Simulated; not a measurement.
# Simulated STM of W(110)-(rectangular two-atom cell)-Bi, hollow site, part 3 of 4

What would an STM show on W(110)-(rectangular two-atom cell)-Bi, hollow site at several biases?

Plane-wave DFT, PBEsol, built-in PAW (the session's first sound run).

So far, work function, upper face (eV): step 2 (relaxing the slab) 4.11; step 3 (band densities for the images) 4.12.

## 4. Another functional: hamiltonian.xc = "lda"

This step: plane-wave DFT, LDA, built-in PAW; Tersoff-Hamann images, but for the change named below.

The geometry is kept and the functional is LDA; other changes against the main runs: but for the change named below files.

input.yaml reads:

```yaml
crystal:
  lattice:
    - [4.4689148571, 0.0, 0.0]
    - [0.0, 3.16, 0.0]
    - [0.0, 0.0, 26.475687073]
  atoms:
    - { symbol: W, position: [0.0, 0.0, 0.3210492697] }
    - { symbol: W, position: [0.5, 0.5, 0.3210492697] }
    - { symbol: W, position: [0.0, 0.5, 0.4054458492] }
    - { symbol: W, position: [0.5, 0.0, 0.4054458492] }
    - { symbol: W, position: [-0.0004629205, 0.0, 0.4886759577] }
    - { symbol: W, position: [0.4995287808, 0.5, 0.4900563686] }
    - { symbol: W, position: [-0.0008115251, 0.5, 0.5706184047] }
    - { symbol: W, position: [0.4992188754, 0.0, 0.5739778218] }
    - { symbol: Bi, position: [0.9992351224, 0.0, 0.6603552527] }
kpoints:
  mp_grid: { grid: [14, 20, 1] }
hamiltonian:
  xc: lda
scf:
  occupations: { method: fermi_dirac, width: 0.05 }
  convergence: { dr2_threshold: 1.0e-09 }
  n_extra_bands: 20
efield:
  axis: 3
  dipole_correction: true
  ramp_position: 0.97
  ramp_width: 0.06
output:
  band_densities: [{ e_range: [-0.7, 0] }, { e_range: [0, 0.7] }]
  write_potential: true
  write_density: true
  volumetric_format: npy
```

The run is started by

```bash
$ dft run input.yaml --threads 4 --pin off --max-ram 6144MiB --backend cpu --events-out ev --progress --plain --runs-dir out
```

Numbers of over 12 decimals in the logs are rounded to 6 here.

Output:

```text
[...]
Crystal: 9 atoms, lattice volume = 373.884 Å³
Basis set: ecut = 420 eV, 7301 PW (Γ)
Bands: 84, of which v1, the nominal top of the filled ones, is band 64 counted from 1 (63 counted from 0)
Symmetry: 2 space group operations
[...]
k-points: 88 of 280 (time reversal used)
[...]
SCF iter   1: F=—  HF=-93119.960791 eV  |F-HF|=—  |Δ(HF+E_count)|=         —  Δρ=8.20e-3  dr2=5.05e0  ethr=1.77e-3  p=0.152 e·Å  D=7.34e-2 V/Å  ΔV_dip=-1.94 eV  dr2_dipole=3.03e0  V_vac-E_F(+/−)=3.52/5.47 eV  ⟨swp⟩=8.6  Hψ=34362  notcnv=0  defer=238
[...]
SCF iter  13: F=-93119.777431 eV  HF=-93119.777431 eV  |F-HF|=1.75e-10  |Δ(HF+E_count)|=  2.33e-10  Δρ=1.98e-7  dr2=2.96e-10  ethr=1.00e-12  p=0.063 e·Å  D=3.06e-2 V/Å  ΔV_dip=-0.81 eV  dr2_dipole=2.67e-12  V_vac-E_F(+/−)=4.34/5.15 eV  ⟨swp⟩=13.7  Hψ=25600  notcnv=0
SCF 1 converged in 13 iterations: F = -93119.777431 eV  dr2 = 2.96e-10
[...]
SCF converged after 13 iterations
Free energy (F): -93119.777431 eV
[...]
Internal energy: -93119.737927 eV  (E = F + TS)
E sigma→0 (E₀):  -93119.757679 eV
Entropy (-TS):   -0.039504 eV (-4.389 meV/atom)
Fermi energy:    5.751491 eV
Dipole field:    D = 0.030648 V/Å  (p = 0.063325 e·Å, saw-weighted, corrected)
Work function:   Φ+ = 4.3368 eV   Φ− = 5.1482 eV
[...]
--- Band table (eV; the first three rows and the last of 88) ---
  k-point 0: bands = [... 60 lower, 4.9877, 5.9284, 6.1957, 6.4687, 6.7161, 6.7672, 7.0741, 7.2007, ... 16 higher]
  k-point 1: bands = [... 60 lower, 5.0626, 5.8205, 6.0033, 6.5995, 6.7094, 6.8904, 7.0338, 7.2409, ... 16 higher]
  k-point 2: bands = [... 60 lower, 5.1756, 5.4381, 5.8347, 6.5972, 6.8956, 6.9029, 7.0133, 7.4091, ... 16 higher]
  k-point 87: bands = [... 60 lower, 5.4781, 6.2212, 6.6389, 6.7455, 7.5913, 7.5967, 7.6695, 7.7337, ... 16 higher]
--- Band densities, each state counted as filled ---
  window                                       electrons  max residual (eV)  cut levels
  e_range: [-0.7, 0]                            4.228571             5.1e-6           0
  e_range: [0, 0.7]                             3.842857             4.7e-4           0
```

Wall time 2.1 min (4 threads of Arm Neoverse V1, shared host); peak memory 2.9 GiB; 8.4 min of CPU time.

Numbers from this step:

* energy at zero smearing: -93119.7577 eV
* work function, upper face: 4.337 eV
* work function, lower face: 5.148 eV
* dipole along the normal: 0.06332 e·Å
* decay constant at -0.7 V: 1.228 Å⁻¹
* decay constant at +0.7 V: 1.102 Å⁻¹
* step between the vacuum levels: -0.8114 eV

Tip height over the top atom over a1 and a2. Constant current at the density 1.040e-04 e/Å^3, sample bias -0.7 V.

Values in Å, 12 rows by 16 columns, each cell a mean:
```
3.26 3.25 3.21 3.14 3.06 2.96 2.85 2.77 2.75 2.80 2.90 3.01 3.10 3.18 3.23 3.26
3.24 3.22 3.18 3.11 3.03 2.93 2.82 2.74 2.72 2.77 2.87 2.98 3.07 3.15 3.20 3.23
3.19 3.17 3.13 3.07 2.98 2.87 2.77 2.68 2.66 2.72 2.82 2.93 3.02 3.10 3.15 3.18
3.13 3.11 3.07 3.00 2.91 2.80 2.69 2.61 2.59 2.65 2.75 2.86 2.96 3.04 3.09 3.12
3.07 3.05 3.01 2.94 2.84 2.73 2.62 2.54 2.52 2.57 2.68 2.79 2.89 2.97 3.03 3.07
3.04 3.02 2.97 2.90 2.81 2.69 2.58 2.49 2.47 2.53 2.63 2.75 2.85 2.94 3.00 3.03
3.05 3.03 2.98 2.91 2.82 2.71 2.60 2.51 2.49 2.55 2.65 2.76 2.87 2.95 3.01 3.04
3.10 3.08 3.04 2.97 2.88 2.77 2.66 2.57 2.55 2.61 2.71 2.82 2.92 3.00 3.06 3.09
3.16 3.14 3.10 3.03 2.95 2.84 2.73 2.65 2.63 2.68 2.78 2.89 2.99 3.07 3.13 3.16
3.22 3.20 3.16 3.09 3.01 2.90 2.80 2.71 2.69 2.75 2.85 2.95 3.05 3.13 3.18 3.21
3.25 3.24 3.19 3.13 3.05 2.94 2.84 2.76 2.74 2.79 2.89 3.00 3.09 3.16 3.22 3.25
3.27 3.25 3.21 3.15 3.06 2.96 2.86 2.78 2.76 2.81 2.91 3.01 3.11 3.18 3.23 3.26
```
Columns: a1 from 0 to 0.967; rows upwards: a2 from 0 to 0.958.

Tip height over the top atom over a1 and a2. Constant current at the density 6.618e-05 e/Å^3, sample bias +0.7 V.

Values in Å, 12 rows by 16 columns, each cell a mean:
```
3.12 3.11 3.09 3.06 3.02 2.98 2.94 2.91 2.90 2.92 2.95 3.00 3.04 3.07 3.10 3.11
3.11 3.10 3.08 3.05 3.01 2.97 2.93 2.90 2.89 2.91 2.94 2.99 3.03 3.06 3.09 3.10
3.10 3.09 3.06 3.03 2.99 2.95 2.91 2.88 2.87 2.89 2.93 2.97 3.01 3.05 3.08 3.09
3.08 3.07 3.05 3.02 2.98 2.93 2.89 2.86 2.86 2.87 2.91 2.95 3.00 3.03 3.06 3.08
3.07 3.06 3.04 3.00 2.96 2.92 2.87 2.85 2.84 2.86 2.89 2.94 2.98 3.02 3.05 3.06
3.06 3.05 3.03 2.99 2.95 2.91 2.87 2.84 2.83 2.85 2.88 2.93 2.97 3.01 3.04 3.06
3.06 3.05 3.03 3.00 2.96 2.91 2.87 2.84 2.84 2.85 2.89 2.93 2.98 3.01 3.04 3.06
3.07 3.06 3.04 3.01 2.97 2.92 2.88 2.85 2.85 2.86 2.90 2.94 2.99 3.03 3.05 3.07
3.09 3.08 3.06 3.02 2.98 2.94 2.90 2.87 2.87 2.88 2.92 2.96 3.00 3.04 3.07 3.08
3.10 3.09 3.07 3.04 3.00 2.96 2.92 2.89 2.88 2.90 2.94 2.98 3.02 3.06 3.08 3.10
3.11 3.10 3.08 3.05 3.01 2.97 2.93 2.90 2.90 2.91 2.95 2.99 3.03 3.07 3.09 3.11
3.12 3.11 3.09 3.06 3.02 2.98 2.94 2.91 2.90 2.92 2.96 3.00 3.04 3.07 3.10 3.11
```
Columns: a1 from 0 to 0.967; rows upwards: a2 from 0 to 0.958.

The work function comes to 4.34 eV, +0.21 eV from the first level.

## 5. Another functional: hamiltonian.xc = "pbe"

This step: plane-wave DFT, PBE, built-in PAW; Tersoff-Hamann images, but for the change named below.

The geometry is kept and the functional is PBE; other changes against the main runs: but for the change named below files.

input.yaml: that of step 4 with these lines changed.

```diff
@@ -18,3 +18,3 @@
 hamiltonian:
-  xc: lda
+  xc: pbe
 scf:
```

Output:

```text
[...]
Crystal: 9 atoms, lattice volume = 373.884 Å³
Basis set: ecut = 420 eV, 7301 PW (Γ)
Bands: 84, of which v1, the nominal top of the filled ones, is band 64 counted from 1 (63 counted from 0)
Symmetry: 2 space group operations
[...]
k-points: 88 of 280 (time reversal used)
[...]
SCF iter   1: F=—  HF=-95471.078968 eV  |F-HF|=—  |Δ(HF+E_count)|=         —  Δρ=7.59e-3  dr2=4.72e0  ethr=1.77e-3  p=0.152 e·Å  D=7.34e-2 V/Å  ΔV_dip=-1.94 eV  dr2_dipole=2.90e0  V_vac-E_F(+/−)=3.16/5.10 eV  ⟨swp⟩=8.5  Hψ=34234  notcnv=0  defer=253
[...]
SCF iter  14: F=-95470.908087 eV  HF=-95470.908087 eV  |F-HF|=2.62e-10  |Δ(HF+E_count)|=  2.76e-10  Δρ=1.35e-7  dr2=3.71e-10  ethr=1.00e-12  p=0.066 e·Å  D=3.17e-2 V/Å  ΔV_dip=-0.84 eV  dr2_dipole=4.86e-11  V_vac-E_F(+/−)=4.04/4.88 eV  ⟨swp⟩=14.0  Hψ=26527  notcnv=0
SCF 1 converged in 14 iterations: F = -95470.908087 eV  dr2 = 3.71e-10
[...]
SCF converged after 14 iterations
Free energy (F): -95470.908087 eV
[...]
Internal energy: -95470.867830 eV  (E = F + TS)
E sigma→0 (E₀):  -95470.887959 eV
Entropy (-TS):   -0.040257 eV (-4.473 meV/atom)
Fermi energy:    6.060881 eV
Dipole field:    D = 0.031706 V/Å  (p = 0.065511 e·Å, saw-weighted, corrected)
Work function:   Φ+ = 4.0436 eV   Φ− = 4.8831 eV
[...]
--- Band table (eV; the first three rows and the last of 88) ---
  k-point 0: bands = [... 60 lower, 5.3240, 6.2211, 6.4950, 6.7993, 7.0441, 7.0840, 7.3658, 7.5680, ... 16 higher]
  k-point 1: bands = [... 60 lower, 5.3949, 6.1434, 6.2700, 6.9356, 7.0195, 7.2264, 7.3226, 7.6086, ... 16 higher]
  k-point 2: bands = [... 60 lower, 5.5035, 5.7625, 6.0989, 6.9215, 7.1855, 7.2276, 7.3565, 7.7733, ... 16 higher]
  k-point 87: bands = [... 60 lower, 5.7275, 6.4703, 6.8824, 6.9766, 7.9508, 7.9540, 8.0278, 8.0981, ... 16 higher]
--- Band densities, each state counted as filled ---
  window                                       electrons  max residual (eV)  cut levels
  e_range: [-0.7, 0]                            4.071429             5.4e-6           0
  e_range: [0, 0.7]                             3.764286             3.6e-4           0
```

Wall time 2.2 min (4 threads); peak memory 2.9 GiB.

This step gave:

```
energy at zero smearing        : -95470.8880 eV
work function, upper face      : 4.044 eV
work function, lower face      : 4.883 eV
dipole along the normal        : 0.06551 e·Å
decay constant at -0.7 V       : 1.188 Å⁻¹
decay constant at +0.7 V       : 1.054 Å⁻¹
step between the vacuum levels : -0.8394 eV
```

Tip height over the top atom over a1 and a2. Constant current at the density 1.064e-04 e/Å^3, sample bias -0.7 V.

Ten even steps from '0' (2.42 Å) to '9' (3.28 Å):
```
999998887665443334456678899999
999998877665443334456677889999
999998877655433333455677889999
999988876654433333445667888999
999888776554332223345667788899
888887766544322222344566778888
888877665543221112334556777888
887777665433211111234456677778
777776654432210011223445667777
777666554332100001123345566677
776666544322100000122344566667
776665544321100000112344556667
776666544322100000122344566667
777666554332100001123345566677
777776654432210011223445667777
887777665433211111234456677778
888877665543221112334556777888
888887766544322222344566778888
999888776554332223345667788899
999988876654433333445667888999
999998877655433333455677889999
999998877665443334456677889999
999998887665443334456678899999
999999887665443334456678899999
```
Columns: a1 from 0 to 0.967; rows upwards: a2 from 0 to 0.958.

Tip height over the top atom over a1 and a2. Constant current at the density 6.716e-05 e/Å^3, sample bias +0.7 V.

Ten even steps from '_' (2.80 Å) to '@' (3.13 Å):
```
@@@@@@@@@@%%%%##**++++==----::::::----==++++**##%%%%@@@@@@@@
@@@@@@@@@@%%%%##**++++==----::::::----==++++**##%%%%@@@@@@@@
@@@@@@@@%%%%####**++====--::::::::::--====++**####%%%%@@@@@@
@@@@@@@@%%%%##****++==----::::::::::----==++****##%%%%@@@@@@
@@@@@@%%%%####**++++==--::::......::::--==++++**####%%%%@@@@
@@%%%%%%%%####**++====--::..........::--====++**####%%%%%%%%
%%%%%%%%####****++==--::::..........::::--==++****####%%%%%%
%%%%%%######**++====--::....______....::--====++**######%%%%
%%%%######****++==----::..__________..::----==++****######%%
%%########**++++==--::....__________..::::--==++++**########
########****++++==--::....__________....::--==++++****######
########****++++==--::....__________....::--==++++****######
########****++++==--::....__________....::--==++++****######
%%########**++++==--::....__________..::::--==++++**########
%%%%######****++==----::..__________..::----==++****######%%
%%%%%%######**++====--::....______....::--====++**######%%%%
%%%%%%%%####****++==--::::..........::::--==++****####%%%%%%
@@%%%%%%%%####**++====--::..........::--====++**####%%%%%%%%
@@@@@@%%%%####**++++==--::::......::::--==++++**####%%%%@@@@
@@@@@@@@%%%%##****++==----::::::::::----==++****##%%%%@@@@@@
@@@@@@@@%%%%####**++====--::::::::::--====++**####%%%%@@@@@@
@@@@@@@@@@%%%%##**++++==----::::::----==++++**##%%%%@@@@@@@@
@@@@@@@@@@%%%%##**++++==----::::::----==++++**##%%%%@@@@@@@@
@@@@@@@@@@%%%%##****++==----::::::----==++****##%%%%@@@@@@@@
```
Columns: a1 from 0 to 0.967; rows upwards: a2 from 0 to 0.958.

The work function comes to 4.04 eV, -0.08 eV from the first level.

## 6. Varying the input

This step: plane-wave DFT, PBEsol, built-in PAW; Tersoff-Hamann images.

A run with a changed input: it repeats the earlier run that gave the images with kpoints.mp_grid.grid from [14, 20, 1] to [4, 5, 1]; its output block differs too.

input.yaml: that of step 5 with these lines changed.

```diff
@@ -16,5 +16,5 @@
 kpoints:
-  mp_grid: { grid: [14, 20, 1] }
+  mp_grid: { grid: [4, 5, 1] }
 hamiltonian:
-  xc: pbe
+  xc: pbesol
 scf:
```

Output:

```text
[...]
Crystal: 9 atoms, lattice volume = 373.884 Å³
Basis set: ecut = 420 eV, 7301 PW (Γ)
Bands: 84, of which v1, the nominal top of the filled ones, is band 64 counted from 1 (63 counted from 0)
Symmetry: 2 space group operations
[...]
k-points: 9 of 20 (time reversal used)
[...]
SCF iter   1: F=—  HF=-94289.985170 eV  |F-HF|=—  |Δ(HF+E_count)|=         —  Δρ=8.11e-3  dr2=5.94e0  ethr=1.77e-3  p=0.152 e·Å  D=7.34e-2 V/Å  ΔV_dip=-1.94 eV  dr2_dipole=3.55e0  V_vac-E_F(+/−)=3.34/5.29 eV  ⟨swp⟩=8.6  Hψ=3569  notcnv=0  defer=22
[...]
SCF iter  12: F=-94289.795163 eV  HF=-94289.795163 eV  |F-HF|=2.47e-10  |Δ(HF+E_count)|=   3.91e-9  Δρ=3.60e-7  dr2=8.51e-10  ethr=1.00e-12  p=0.057 e·Å  D=2.74e-2 V/Å  ΔV_dip=-0.73 eV  dr2_dipole=2.43e-11  V_vac-E_F(+/−)=4.12/4.85 eV  ⟨swp⟩=12.6  Hψ=3511  notcnv=0
SCF 1 converged in 12 iterations: F = -94289.795163 eV  dr2 = 8.51e-10
[...]
SCF converged after 12 iterations
Free energy (F): -94289.795163 eV
[...]
Internal energy: -94289.752171 eV  (E = F + TS)
E sigma→0 (E₀):  -94289.773667 eV
Entropy (-TS):   -0.042992 eV (-4.777 meV/atom)
Fermi energy:    5.977166 eV
Dipole field:    D = 0.027397 V/Å  (p = 0.056607 e·Å, saw-weighted, corrected)
Work function:   Φ+ = 4.1246 eV   Φ− = 4.8499 eV
[...]
--- Band table (eV; the first three rows and the last of 9) ---
  k-point 0: bands = [... 60 lower, 5.2129, 6.1064, 6.3853, 6.6963, 6.9335, 6.9729, 7.2551, 7.4387, ... 16 higher]
  k-point 1: bands = [... 60 lower, 5.0465, 5.3089, 5.9463, 6.2269, 6.5399, 7.2322, 7.3954, 7.7535, ... 16 higher]
  k-point 2: bands = [... 60 lower, 4.6443, 4.7597, 5.3736, 5.4184, 5.4628, 6.5287, 6.6869, 6.8919, ... 16 higher]
  k-point 8: bands = [... 60 lower, 5.1639, 5.9791, 6.0632, 6.2122, 7.5466, 7.5699, 7.7147, 7.8830, ... 16 higher]
--- Band densities, each state counted as filled ---
  window                                       electrons  max residual (eV)  cut levels
  e_range: [-0.7, 0]                            4.200000             3.0e-6           0
  e_range: [0, 0.7]                             4.000000             1.5e-4           0
```

Run time: 12 s. Hardware: 4 threads; peak memory 0.99 GiB; 47 s of CPU time.

```tsv
quantity	this run	earlier run	difference
work function, upper face (eV)	4.125	4.125	-3.8e-4
work function, lower face (eV)	4.850	4.987	-0.14
dipole along the normal (e·Å)	0.05661	0.06724	-0.011
decay constant at -0.7 V (Å⁻¹)	1.194	1.203	-0.0087
corrugation at -0.7 V, setpoint from 3 Å (Å)	0.8621	0.8410	0.021
decay constant at +0.7 V (Å⁻¹)	1.061	1.071	-0.0094
corrugation at +0.7 V, setpoint from 3 Å (Å)	0.5319	0.3340	0.20
```

What moves beyond 0.01 in its unit (for the dipole 0.5 % and 5e-5 e·Å, for corrugations under 0.1 Å a tenth of their size): dipole along the normal (-0.0106 e·Å), corrugation at +0.7 V, setpoint from 3 Å (+0.198 Å), work function, lower face (-0.137 eV) and corrugation at -0.7 V, setpoint from 3 Å (+0.021 Å).

The change shows in the results, which are not taken further.

(Continued in part 4 of 4.)

[Logs are printed without paths, hosts, clocks, repeated set-up lines and the standing remarks that a program may print on its own settings, such as how far it seeks lower states.]

[Hosts, paths, dates, database ids (printed as entryN), source tags and the programs' standing remarks are cut or masked in the printed files.]
